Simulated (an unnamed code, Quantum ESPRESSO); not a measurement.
# Screening and band shifts of 1T-CaCl2, 1 layer, part 3 of 6

How does 1T-CaCl2, 1 layer respond to a gate-like field without added charge?

Quantum ESPRESSO 7.5; plane-wave DFT, PBE, SG15 norm-conserving pseudopotentials; geometry and cross-check by the unnamed code with PAW datasets.

So far. Step 3 (SCF with pw.x: no field): The run needed 11 iterations to bring the estimated error under 1e-09 Ry. Step 4 (Potential by pp.x): The vacuum is flat to 0.1 meV/Å, so its level is well defined. Inside the slab the curve depends on the local part of the pseudopotentials; only the vacuum level has a meaning of its own.

### 5. Bands along a path: no field

A bands run reads the converged density and follows the path given under K_POINTS.

File f0.bands.in:

```
&control
  prefix = 'f0.bands'
  outdir = './out'
  pseudo_dir = './pseudo'
  calculation = 'bands'
  tefield = .true.
  dipfield = .true.
/
&system
  ibrav = 0
  nat = 3
  ntyp = 2
  ecutwfc = 60
  ecutrho = 240
  occupations = 'smearing'
  smearing = 'fd'
  degauss = 0.004
  edir = 3
  emaxpos = 0.97
  eopreg = 0.04
  eamp = 0.0
  nbnd = 18
/
&electrons
  conv_thr = 1e-07
  mixing_beta = 0.4
  electron_maxstep = 120
  mixing_mode = 'local-TF'
/
ATOMIC_SPECIES
  Cl  35.4500  Cl_ONCV_PBE-1.2.upf
  Ca  40.0780  Ca_ONCV_PBE-1.2.upf
CELL_PARAMETERS angstrom
  4.12747139601433 0.00000000000000 -0.00000000000000
  -2.06373569800717 3.57449508234204 0.00000000000000
  -0.00000000000000 0.00000000000000 20.24731416150000
ATOMIC_POSITIONS crystal
  Cl  0.666666666667 0.333333333333 0.430760730442
  Ca  0.000000000000 0.000000000000 0.500000025663
  Cl  0.333333333333 0.666666666667 0.569239243894
K_POINTS crystal_b
4
  0.0000000000 0.0000000000 0.0000000000 14
  0.5000000000 0.0000000000 0.0000000000 14
  0.3333333333 0.3333333333 0.0000000000 14
  0.0000000000 0.0000000000 0.0000000000 1
```

Command:

```
$ cp -r out/f0.save out/f0.bands.save
$ cp out/f0.xml out/f0.bands.xml
$ OMP_NUM_THREADS=1 mpirun -n 4 pw.x -nk 4 -in f0.bands.in > f0.bands.out
```

What it wrote:

```text
[banner, memory and clock lines left out]
Program PWSCF v.7.5 starts

          URL

     Presently no symmetry can be used with electric field

     Atomic positions and unit cell read from directory:
     ./out/f0.bands.save/

     G-vector sticks info

     bravais-lattice index     =            0
     lattice parameter (alat)  =       7.7998  a.u.
     unit-cell volume          =    2015.8713 (a.u.)^3
     number of atoms/cell      =            3
     number of atomic types    =            2
     number of electrons       =        24.00
     number of Kohn-Sham states=           18
     kinetic-energy cutoff     =      60.0000  Ry
     charge density cutoff     =     240.0000  Ry
     Exchange-correlation= PBE
                           (   1   4   3   4   0   0   0)

     celldm(1)=   7.799791  celldm(2)=   0.000000  celldm(3)=   0.000000
     celldm(4)=   0.000000  celldm(5)=   0.000000  celldm(6)=   0.000000

     crystal axes: (cart. coord. in units of alat)
               a(1) = (   1.000000   0.000000  -0.000000 )
               a(2) = (  -0.500000   0.866025   0.000000 )
               a(3) = (  -0.000000   0.000000   4.905501 )

     reciprocal axes: (cart. coord. in units 2 pi/alat)
               b(1) = (  1.000000  0.577350  0.000000 )
               b(2) = ( -0.000000  1.154701 -0.000000 )
               b(3) = (  0.000000  0.000000  0.203853 )

     PseudoPot. # 1 for Cl read from file:
     ./pseudo/Cl_ONCV_PBE-1.2.upf
     Pseudo is Norm-conserving, Zval =  7.0
     Generated using ONCVPSP code by D. R. Hamann
     Using radial grid of  602 points,  4 beta functions with:
                l(1) =   0
                l(2) =   0
                l(3) =   1
                l(4) =   1

     PseudoPot. # 2 for Ca read from file:
     ./pseudo/Ca_ONCV_PBE-1.2.upf
     Pseudo is Norm-conserving, Zval = 10.0
     Generated using ONCVPSP code by D. R. Hamann
     Using radial grid of  602 points,  6 beta functions with:
                l(1) =   0
                l(2) =   0
                l(3) =   1
                l(4) =   1
                l(5) =   2
                l(6) =   2

     atomic species   valence    mass     pseudopotential
     Cl                7.00    35.45000     Cl( 1.00)
     Ca               10.00    40.07800     Ca( 1.00)

     No symmetry found

   Cartesian axes

     site n.     atom                  positions (alat units)
         1        Cl     tau(   1) = (   0.5000000   0.2886751   2.1130971  )
         2        Ca     tau(   2) = (   0.0000000   0.0000000   2.4527505  )
         3        Cl     tau(   3) = (  -0.0000000   0.5773503   2.7924036  )

     number of k points=    43  Fermi-Dirac smearing, width (Ry)=  0.0040
                       cart. coord. in units 2pi/alat
        k(    1) = (   0.0000000   0.0000000   0.0000000), wk =   0.0465116
        k(    2) = (   0.0357143   0.0206197   0.0000000), wk =   0.0465116
        k(    3) = (   0.0714286   0.0412393   0.0000000), wk =   0.0465116
        k(    4) = (   0.1071429   0.0618590   0.0000000), wk =   0.0465116
        k(    5) = (   0.1428571   0.0824786   0.0000000), wk =   0.0465116
        k(    6) = (   0.1785714   0.1030983   0.0000000), wk =   0.0465116
        k(    7) = (   0.2142857   0.1237179   0.0000000), wk =   0.0465116
        k(    8) = (   0.2500000   0.1443376   0.0000000), wk =   0.0465116
        k(    9) = (   0.2857143   0.1649572   0.0000000), wk =   0.0465116
        k(   10) = (   0.3214286   0.1855769   0.0000000), wk =   0.0465116
        k(   11) = (   0.3571429   0.2061965   0.0000000), wk =   0.0465116
        k(   12) = (   0.3928571   0.2268162   0.0000000), wk =   0.0465116
        k(   13) = (   0.4285714   0.2474358   0.0000000), wk =   0.0465116
        k(   14) = (   0.4642857   0.2680555   0.0000000), wk =   0.0465116
        k(   15) = (   0.5000000   0.2886751   0.0000000), wk =   0.0465116
        k(   16) = (   0.4880952   0.3092948   0.0000000), wk =   0.0465116
        k(   17) = (   0.4761905   0.3299144   0.0000000), wk =   0.0465116
        k(   18) = (   0.4642857   0.3505341   0.0000000), wk =   0.0465116
        k(   19) = (   0.4523810   0.3711537   0.0000000), wk =   0.0465116
        k(   20) = (   0.4404762   0.3917734   0.0000000), wk =   0.0465116
        k(   21) = (   0.4285714   0.4123930   0.0000000), wk =   0.0465116
        k(   22) = (   0.4166667   0.4330127   0.0000000), wk =   0.0465116
        k(   23) = (   0.4047619   0.4536324   0.0000000), wk =   0.0465116
        k(   24) = (   0.3928571   0.4742520   0.0000000), wk =   0.0465116
        k(   25) = (   0.3809524   0.4948717   0.0000000), wk =   0.0465116
        k(   26) = (   0.3690476   0.5154913   0.0000000), wk =   0.0465116
        k(   27) = (   0.3571429   0.5361110   0.0000000), wk =   0.0465116
        k(   28) = (   0.3452381   0.5567306   0.0000000), wk =   0.0465116
        k(   29) = (   0.3333333   0.5773503   0.0000000), wk =   0.0465116
        k(   30) = (   0.3095238   0.5361110   0.0000000), wk =   0.0465116
        k(   31) = (   0.2857143   0.4948717   0.0000000), wk =   0.0465116
        k(   32) = (   0.2619048   0.4536324   0.0000000), wk =   0.0465116
        k(   33) = (   0.2380952   0.4123930   0.0000000), wk =   0.0465116
        k(   34) = (   0.2142857   0.3711537   0.0000000), wk =   0.0465116
        k(   35) = (   0.1904762   0.3299144   0.0000000), wk =   0.0465116
        k(   36) = (   0.1666667   0.2886751   0.0000000), wk =   0.0465116
        k(   37) = (   0.1428571   0.2474358   0.0000000), wk =   0.0465116
        k(   38) = (   0.1190476   0.2061965   0.0000000), wk =   0.0465116
        k(   39) = (   0.0952381   0.1649572   0.0000000), wk =   0.0465116
        k(   40) = (   0.0714286   0.1237179   0.0000000), wk =   0.0465116
        k(   41) = (   0.0476190   0.0824786   0.0000000), wk =   0.0465116
        k(   42) = (   0.0238095   0.0412393   0.0000000), wk =   0.0465116
        k(   43) = (   0.0000000   0.0000000   0.0000000), wk =   0.0465116

     Dense  grid:   126663 G-vectors     FFT dimensions: (  40,  40, 192)

     The potential is recalculated from file :
     ./out/f0.bands.save/charge-density

     Adding external electric field

     Computed dipole along edir(3) :
        Dipole                0.0000 Ry au,          0.0000 Debye
        Dipole field          0.0000 Ry au,

        Potential amp.       -0.0000 Ry
        Total length         36.7314 bohr

     Starting wfcs are random

     Band Structure Calculation
     Davidson diagonalization with overlap

     ethr =  4.17E-10,  avg # of iterations = 67.1

     End of band structure calculation

[...]
2.3594   2.5039

          k = 0.3214 0.1856 0.0000 ( 15835 PWs)   bands (ev):

   -43.5988 -24.6666 -24.6376 -24.5879 -17.8747 -17.7342  -7.0275  -6.7579
    -6.2785  -6.1557  -5.9290  -5.5577   0.4968   1.6278   1.7402   2.0088
     2.5404   2.5734

          k = 0.3571 0.2062 0.0000 ( 15784 PWs)   bands (ev):

   -43.5983 -24.6776 -24.6345 -24.5898 -17.8489 -17.7354  -7.1107  -6.7673
    -6.2567  -6.1207  -5.9779  -5.6117   0.4486   1.6621   1.8405   2.1676
     2.5795   2.7496

          k = 0.3929 0.2268 0.0000 ( 15778 PWs)   bands (ev):

   -43.5978 -24.6871 -24.6317 -24.5915 -17.8316 -17.7320  -7.1857  -6.7719
    -6.2327  -6.0703  -6.0239  -5.6735   0.4086   1.6910   1.9240   2.3310
     2.6173   2.8743

          k = 0.4286 0.2474 0.0000 ( 15774 PWs)   bands (ev):

   -43.5974 -24.6943 -24.6295 -24.5927 -17.8225 -17.7255  -7.2442  -6.7734
    -6.2066  -6.0665  -6.0114  -5.7397   0.3786   1.7130   1.9868   2.4797
     2.6492   2.9508

          k = 0.4643 0.2681 0.0000 ( 15774 PWs)   bands (ev):

   -43.5972 -24.6987 -24.6281 -24.5935 -17.8186 -17.7197  -7.2812  -6.7734
    -6.1786  -6.1047  -5.9486  -5.8068   0.3601   1.7265   2.0256   2.5878
     2.6706   2.9897

          k = 0.5000 0.2887 0.0000 ( 15806 PWs)   bands (ev):

   -43.5972 -24.7002 -24.6276 -24.5937 -17.8176 -17.7174  -7.2937  -6.7732
    -6.1572  -6.1294  -5.8992  -5.8576   0.3538   1.7311   2.0387   2.6283
     2.6782   3.0010

          k = 0.4881 0.3093 0.0000 ( 15772 PWs)   bands (ev):

   -43.5972 -24.6999 -24.6276 -24.5942 -17.8170 -17.7176  -7.2910  -6.7733
    -6.1573  -6.1371  -5.8972  -5.8581   0.3614   1.7281   2.0289   2.6297
     2.6660   3.0310

          k = 0.4762 0.3299 0.0000 ( 15814 PWs)   bands (ev):

   -43.5971 -24.6991 -24.6275 -24.5956 -17.8151 -17.7184  -7.2828  -6.7738
    -6.1591  -6.1574  -5.8919  -5.8593   0.3840   1.7189   2.0014   2.6336
     2.6390   3.1093

          k = 0.4643 0.3505 0.0000 ( 15804 PWs)   bands (ev):

   -43.5971 -24.6977 -24.6274 -24.5979 -17.8120 -17.7197  -7.2691  -6.7746
    -6.1932  -6.1572  -5.8851  -5.8616   0.4210   1.7037   1.9609   2.6097
     2.6395   3.2184

          k = 0.4524 0.3712 0.0000 ( 15802 PWs)   bands (ev):

   -43.5970 -24.6958 -24.6272 -24.6011 -17.8079 -17.7214  -7.2503  -6.7757
    -6.2372  -6.1565  -5.8783  -5.8651   0.4711   1.6826   1.9129   2.5827
     2.6466   3.3477

          k = 0.4405 0.3918 0.0000 ( 15802 PWs)   bands (ev):

   -43.5970 -24.6933 -24.6270 -24.6050 -17.8028 -17.7236  -7.2265  -6.7771
    -6.2889  -6.1548  -5.8723  -5.8698   0.5329   1.6558   1.8618   2.5592
     2.6535   3.4910

          k = 0.4286 0.4124 0.0000 ( 15812 PWs)   bands (ev):

   -43.5969 -24.6904 -24.6267 -24.6096 -17.7969 -17.7262  -7.1981  -6.7788
    -6.3465  -6.1518  -5.8759  -5.8676   0.6047   1.6239   1.8104   2.5393
     2.6590   3.6439

          k = 0.4167 0.4330 0.0000 ( 15808 PWs)   bands (ev):

   -43.5968 -24.6871 -24.6264 -24.6147 -17.7904 -17.7290  -7.1654  -6.7807
    -6.4083  -6.1472  -5.8832  -5.8646   0.6846   1.5878   1.7603   2.5234
     2.6617   3.8030

          k = 0.4048 0.4536 0.0000 ( 15814 PWs)   bands (ev):

   -43.5967 -24.6833 -24.6262 -24.6203 -17.7837 -17.7321  -7.1289  -6.7827
    -6.4728  -6.1411  -5.8914  -5.8635   0.7706   1.5485   1.7119   2.5122
     2.6605   3.9652

          k = 0.3929 0.4743 0.0000 ( 15798 PWs)   bands (ev):

   -43.5967 -24.6792 -24.6262 -24.6259 -17.7768 -17.7353  -7.0891  -6.7848
    -6.5382  -6.1335  -5.8999  -5.8642   0.8604   1.5076   1.6648   2.5064
     2.6548   4.1274

          k = 0.3810 0.4949 0.0000 ( 15778 PWs)   bands (ev):

   -43.5966 -24.6748 -24.6322 -24.6256 -17.7702 -17.7386  -7.0468  -6.7867
    -6.6029  -6.1251  -5.9077  -5.8671   0.9515   1.4669   1.6185   2.5067
     2.6445   4.2861

          k = 0.3690 0.5155 0.0000 ( 15784 PWs)   bands (ev):

   -43.5965 -24.6702 -24.6383 -24.6254 -17.7640 -17.7419  -7.0030  -6.7883
    -6.6651  -6.1168  -5.9135  -5.8721   1.0404   1.4295   1.5722   2.5134
     2.6298   4.4370

          k = 0.3571 0.5361 0.0000 ( 15780 PWs)   bands (ev):

   -43.5965 -24.6653 -24.6443 -24.6253 -17.7585 -17.7451  -6.9593  -6.7896
    -6.7224  -6.1098  -5.9154  -5.8795   1.1205   1.4012   1.5252   2.5265
     2.6114   4.5745

          k = 0.3452 0.5567 0.0000 ( 15788 PWs)   bands (ev):

   -43.5964 -24.6603 -24.6500 -24.6252 -17.7540 -17.7481  -6.9206  -6.7904
    -6.7695  -6.1053  -5.9118  -5.8893   1.1778   1.3955   1.4771   2.5450
     2.5902   4.6874

          k = 0.3333 0.5774 0.0000 ( 15780 PWs)   bands (ev):

   -43.5964 -24.6553 -24.6553 -24.6251 -17.7508 -17.7508  -6.9019  -6.7909
    -6.7909  -6.1039  -5.9016  -5.9016   1.1964   1.4278   1.4278   2.5673
     2.5673   4.7417

          k = 0.3095 0.5361 0.0000 ( 15802 PWs)   bands (ev):

   -43.5965 -24.6642 -24.6453 -24.6252 -17.7550 -17.7490  -6.9487  -6.7906
    -6.7317  -6.1072  -5.9337  -5.8625   1.1642   1.3259   1.5551   2.5194
     2.6133   4.5441

          k = 0.2857 0.4949 0.0000 ( 15792 PWs)   bands (ev):

   -43.5967 -24.6702 -24.6366 -24.6248 -17.7572 -17.7546  -7.0005  -6.7893
    -6.6438  -6.1088  -5.9755  -5.8056   1.1211   1.2230   1.6792   2.4709
     2.6376   4.2565

          k = 0.2619 0.4536 0.0000 ( 15812 PWs)   bands (ev):

   -43.5970 -24.6726 -24.6328 -24.6206 -17.7685 -17.7570  -7.0253  -6.7872
    -6.5609  -6.0990  -6.0250  -5.7395   1.0912   1.1238   1.7719   2.4167
     2.6082   4.0089

          k = 0.2381 0.4124 0.0000 ( 15830 PWs)   bands (ev):

   -43.5974 -24.6712 -24.6339 -24.6130 -17.7910 -17.7543  -7.0209  -6.7830
    -6.4895  -6.0785  -6.0730  -5.6710   1.0333   1.0780   1.8307   2.3447
     2.5077   3.7487

          k = 0.2143 0.3712 0.0000 ( 15822 PWs)   bands (ev):

   -43.5980 -24.6660 -24.6368 -24.6051 -17.8213 -17.7491  -6.9910  -6.7743
    -6.4323  -6.1295  -6.0308  -5.6054   0.9560   1.0797   1.8590   2.2459
     2.3504   3.4089

          k = 0.1905 0.3299 0.0000 ( 15837 PWs)   bands (ev):

   -43.5986 -24.6572 -24.6406 -24.5980 -17.8583 -17.7417  -6.9453  -6.7577
    -6.3906  -6.1670  -5.9756  -5.5480   0.8956   1.0906   1.8548   2.1250
     2.1713   3.0963

          k = 0.1667 0.2887 0.0000 ( 15843 PWs)   bands (ev):

   -43.5993 -24.6456 -24.6450 -24.5918 -17.9000 -17.7326  -6.8997  -6.7303
    -6.3649  -6.1747  -5.9119  -5.5036   0.8544   1.1015   1.8059   1.9983
     2.0029   2.8243

          k = 0.1429 0.2474 0.0000 ( 15847 PWs)   bands (ev):

   -43.6001 -24.6497 -24.6321 -24.5865 -17.9439 -17.7224  -6.8723  -6.6904
    -6.3544  -6.1362  -5.8450  -5.4760   0.8336   1.0995   1.7029   1.8670
     1.8730   2.6185

          k = 0.1190 0.2062 0.0000 ( 15821 PWs)   bands (ev):

   -43.6009 -24.6544 -24.6177 -24.5822 -17.9874 -17.7120  -6.8714  -6.6381
    -6.3542  -6.0510  -5.7797  -5.4678   0.8336   1.0702   1.5449   1.7601
     1.7757   2.4968

          k = 0.0952 0.1650 0.0000 ( 15829 PWs)   bands (ev):

   -43.6016 -24.6587 -24.6037 -24.5787 -18.0277 -17.7020  -6.8903  -6.5758
    -6.3594  -5.9352  -5.7205  -5.4789   0.8533   1.0034   1.3466   1.6898
     1.7332   2.4413

          k = 0.0714 0.1237 0.0000 ( 15865 PWs)   bands (ev):

   -43.6021 -24.6625 -24.5912 -24.5762 -18.0622 -17.6934  -6.9172  -6.5088
    -6.3669  -5.8119  -5.6710  -5.5058   0.8891   0.8947   1.1701   1.6558
     1.7364   2.4212

          k = 0.0476 0.0825 0.0000 ( 15885 PWs)   bands (ev):

   -43.6026 -24.6655 -24.5814 -24.5744 -18.0886 -17.6867  -6.9423  -6.4457
    -6.3742  -5.7036  -5.6338  -5.5403   0.7606   0.9323   1.0585   1.6410
     1.7753   2.4162

          k = 0.0238 0.0412 0.0000 ( 15897 PWs)   bands (ev):

   -43.6029 -24.6673 -24.5751 -24.5733 -18.1052 -17.6825  -6.9596  -6.3990
    -6.3795  -5.6295  -5.6108  -5.5702   0.6539   0.9687   1.0010   1.6349
     1.8295   2.4161

          k = 0.0000 0.0000 0.0000 ( 15935 PWs)   bands (ev):

   -43.6030 -24.6679 -24.5729 -24.5729 -18.1109 -17.6810  -6.9656  -6.3814
    -6.3814  -5.6031  -5.6031  -5.5821   0.6144   0.9831   0.9831   1.6332
     1.8580   2.4164

     XML data file, pseudopotentials, collected wavefunctions

```

Read from the output:

- valence top, on the run's zero: -5.468 eV
- conduction bottom, on the run's zero: 0.3538 eV
- gap by band count: 5.822 eV

Band numbers count within the set of bands kept for display. Electronic bands along the path, in eV, zero at the highest filled level of the SCF mesh; v1 is the highest filled band, c1 the lowest empty one:

| point | v4 | v3 | v2 | v1 | c1 | c2 | c3 |
| --- | --- | --- | --- | --- | --- | --- | --- |
| Γ | -0.91 | -0.13 | -0.13 | -0.11 | 6.08 | 6.45 | 6.45 |
| halfway | -0.85 | -0.67 | -0.36 | -0.02 | 6.08 | 6.98 | 7.00 |
| M | -0.69 | -0.66 | -0.43 | -0.39 | 5.82 | 7.20 | 7.51 |
| halfway | -0.94 | -0.68 | -0.41 | -0.39 | 6.15 | 7.06 | 7.23 |
| K | -1.32 | -0.63 | -0.43 | -0.43 | 6.67 | 6.90 | 6.90 |
| halfway | -0.89 | -0.70 | -0.44 | -0.03 | 6.32 | 6.57 | 7.28 |
| Γ | -0.91 | -0.13 | -0.13 | -0.11 | 6.08 | 6.45 | 6.45 |

The electronic bands as a text plot (rows in eV):

```
    7.3 |            +++++++++++++++++      ++++++++++++
    6.9 |       +++++++           ++++++++++            +++
    6.5 |+++++++                      +++++++++++++++++++++++++++
    6.1 |++++++++++++++          +++++              +++++++  ++++
    5.8 |              ++++++++++
    5.4 |
    5.0 |
    4.6 |
    4.2 |
    3.8 |
    3.4 |
    3.0 |
    2.6 |
    2.3 |
    1.9 |
    1.5 |
    1.1 |
    0.7 |
    0.3 |
   -0.1 |*****************                     ******************
   -0.5 |    ************************************************
   -0.9 |*****************************         ******************
   -1.2 |     *********************************************
   -1.6 |*****      ********************* **********       ******
         Γ                   M           K                      Γ
```

Along this path the valence top lies between K and Γ and the conduction bottom at M.

### 6. Self-consistent run: field 0.1 V/Å

eamp is the field in Hartree atomic units (1 a.u. = 51.42 V/Å). With dipfield on, it is the field in the vacuum beside an isolated sheet. The run starts from the density of the one before.

File f1.in:

```
&control
  prefix = 'f1'
  outdir = './out'
  pseudo_dir = './pseudo'
  calculation = 'scf'
  tprnfor = .true.
  tefield = .true.
  dipfield = .true.
/
&system
  ibrav = 0
  nat = 3
  ntyp = 2
  ecutwfc = 60
  ecutrho = 240
  occupations = 'smearing'
  smearing = 'fd'
  degauss = 0.004
  edir = 3
  emaxpos = 0.97
  eopreg = 0.04
  eamp = 0.00194469
/
&electrons
  conv_thr = 1e-09
  mixing_beta = 0.4
  electron_maxstep = 120
  mixing_mode = 'plain'
  startingpot = 'file'
/
ATOMIC_SPECIES
  Cl  35.4500  Cl_ONCV_PBE-1.2.upf
  Ca  40.0780  Ca_ONCV_PBE-1.2.upf
CELL_PARAMETERS angstrom
  4.12747139601433 0.00000000000000 -0.00000000000000
  -2.06373569800717 3.57449508234204 0.00000000000000
  -0.00000000000000 0.00000000000000 20.24731416150000
ATOMIC_POSITIONS crystal
  Cl  0.666666666667 0.333333333333 0.430760730442
  Ca  0.000000000000 0.000000000000 0.500000025663
  Cl  0.333333333333 0.666666666667 0.569239243894
K_POINTS automatic
  12 12 1 0 0 0
```

Command:

```
$ cp -r out/f0.save out/f1.save
$ OMP_NUM_THREADS=1 mpirun -n 4 pw.x -nk 4 -in f1.in > f1.out
```

What it wrote:

```text
[banner, memory and clock lines left out]
Program PWSCF v.7.5 starts
[...]
number of electrons       =        24.00
     number of Kohn-Sham states=           16
     kinetic-energy cutoff     =      60.0000  Ry
     charge density cutoff     =     240.0000  Ry
[...]
number of k points=    74  Fermi-Dirac smearing, width (Ry)=  0.0040
[...]
Dense  grid:   126663 G-vectors     FFT dimensions: (  40,  40, 192)
     The initial density is read from file :
[...]
Starting wfcs are random
[...]
estimated scf accuracy    <       0.00080612 Ry
[...]
estimated scf accuracy    <       0.00011315 Ry
[...]
estimated scf accuracy    <       0.00000314 Ry
[...]
estimated scf accuracy    <       0.00000104 Ry
[...]
estimated scf accuracy    <       0.00000007 Ry
[...]
estimated scf accuracy    <          1.0E-09 Ry
[...]
estimated scf accuracy    <          2.8E-09 Ry
[...]
Computed dipole along edir(3) :
        Dipole                0.0550 Ry au,          0.1399 Debye
        Dipole field          0.0003 Ry au,
        E field amplitude [Ha a.u.]:  1.9447E-03
        Potential amp.        0.1177 Ry
        Total length         36.7314 bohr
[...]
the Fermi energy is    -2.7233 ev
!    total energy              =    -134.65720682 Ry
     estimated scf accuracy    <          9.7E-11 Ry
     smearing contrib. (-TS)   =       0.00000000 Ry
     internal energy E=F+TS    =    -134.65720682 Ry
[...]
one-electron contribution =    -600.34548752 Ry
     hartree contribution      =     300.41450225 Ry
     xc contribution           =     -21.97952629 Ry
     ewald contribution        =     187.25349989 Ry
     electric field correction =      -0.00019515 Ry
     convergence has been achieved in   8 iterations
[...]
Total force =     0.003079     Total SCF correction =     0.000045
[...]
```

Read from the output:

| Property | Result |
| --- | --- |
| free energy | -1832.1046 eV |
| Fermi energy | -2.723 eV |
| dipole along the normal | 0.02913 e·Å |
| valence top, on the run's zero | -5.452 eV |
| conduction bottom, on the run's zero | 0.3699 eV |

The dipole goes from 0.0000 to 0.0291 e Å, 0.2913 e Å per V/Å.

### 7. Potential by pp.x

File f1.pot.in:

```
&inputpp
  prefix = 'f1'
  outdir = './out'
  filplot = 'f1.pot.dat'
  plot_num = 11
/
```

Command:

```
$ OMP_NUM_THREADS=1 mpirun -n 4 pp.x -in f1.pot.in > f1.pot.out
```

This step gave:

```
slope of the potential above                                          : 0.10000 eV/Å
upper vacuum line continued to the top atoms, over the valence top    : 8.132 eV
slope of the potential below                                          : 0.1000 eV/Å
lower vacuum line continued to the bottom atoms, over the valence top : 8.209 eV
```

The slope in the vacuum is 0.100 eV/Å for an applied 0.10 V/Å, as it should be.

(Part 3 of 6 ends here.)

[Logs are printed without paths, hosts, clocks, repeated set-up lines and the standing remarks that a program may print on its own settings, such as how far it seeks lower states.]

[Hosts, paths, dates, database ids (printed as entryN), source tags and the programs' standing remarks are cut or masked in the printed files.]

[Maps of the electrostatic potential energy from the unnamed code leave out the sawtooth potential of an applied field or a dipole correction, so their vacuum need not be flat; planar profiles and work functions include it.]
